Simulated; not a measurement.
Computed results, one entry a study.

### Photoemission of C(111) with CHF2 on 25 % of the top atoms and H on the rest

The cell holds 35 atoms: 2 F, 8 H and 25 C. Its edges and angles: a = 5.044 Å, b = 5.044 Å, c = 21.668 Å, α = 90.0°, β = 90.0°, γ = 60.0°. It derives from C. How the cell was made: terminated face; group: CHF2; share of top atoms: 0.25; rest: H; oxygen in back bonds: 0; lower face: H. Regions: ad, 7 atoms (1 C, 2 F and 4 H); L1, 4 atoms (4 C); L2, 4 atoms (4 C); L3, 4 atoms (4 C); mid, 4 atoms (4 C); rest, 12 atoms (8 C and 4 H). Vacuum lies along c.

* method: DFT, PBE, plane-wave PAW, default files, scalar-relativistic (and 1 further level or step)
* program: unnamed code
* settings of one run: cutoff 420 eV, 6×6×1 k-mesh, Fermi-Dirac occupations, smearing width 0.02 eV, photon energies (21.2, 60, 600, 1486.7, 5414.7) eV, gaussian fwhm 0.3 eV, lorentzian fwhm at zero 0.2 eV, sample temperature 300 K, light linear, analyser angle 10 deg from the beam (unpolarised) or the polarisation (linear), emission gaussian fwhm 0.5 eV, emission angle 60 deg from the normal, DOS method Gaussian, spectral half width 0.08 eV, supercell matrix ([2, 0, 0], [0, 2, 0], [0, 0, 1]), paw, dipole on, PAW set soft 2
* cost: 2 runs, 16 min in all on 4 threads of Arm Neoverse V1, shared host (the runs of this entry)
* notes: The program’s warnings: xc potential rough in thin density. Only the strongest levels a point were stored, too few to count surface states. The affinity uses the Kohn–Sham gap, which is too small, so the true affinity is lower and the true ionisation potential usually higher.
* ionisation potential: 4.98 eV (upper face; lower face 3.72 eV)
* electron affinity (Kohn–Sham): 2.05 eV (slab's lowest empty level against the upper vacuum)
* C core shifts among the listed atoms, from the last listed one: +0.00 to +2.44 eV

The valence top of C(111) with CHF2 on 25 % of the top atoms and H on the rest lies 4.98 eV (upper face; lower face 3.72 eV) below the vacuum and the lowest empty level 2.05 eV below the vacuum of the upper face. That empty level sits on the lower face (86 % of its weight), so it is a surface level and no edge of the bulk's conduction band; it lies 0.80 eV below the vacuum of that face.

[Hosts, paths, dates, database ids (printed as entryN), source tags and the programs' standing remarks are cut or masked in the printed files.]

[Maps of the electrostatic potential energy from the program leave out the sawtooth potential of an applied field or a dipole correction, so their vacuum need not be flat; work functions include it.]
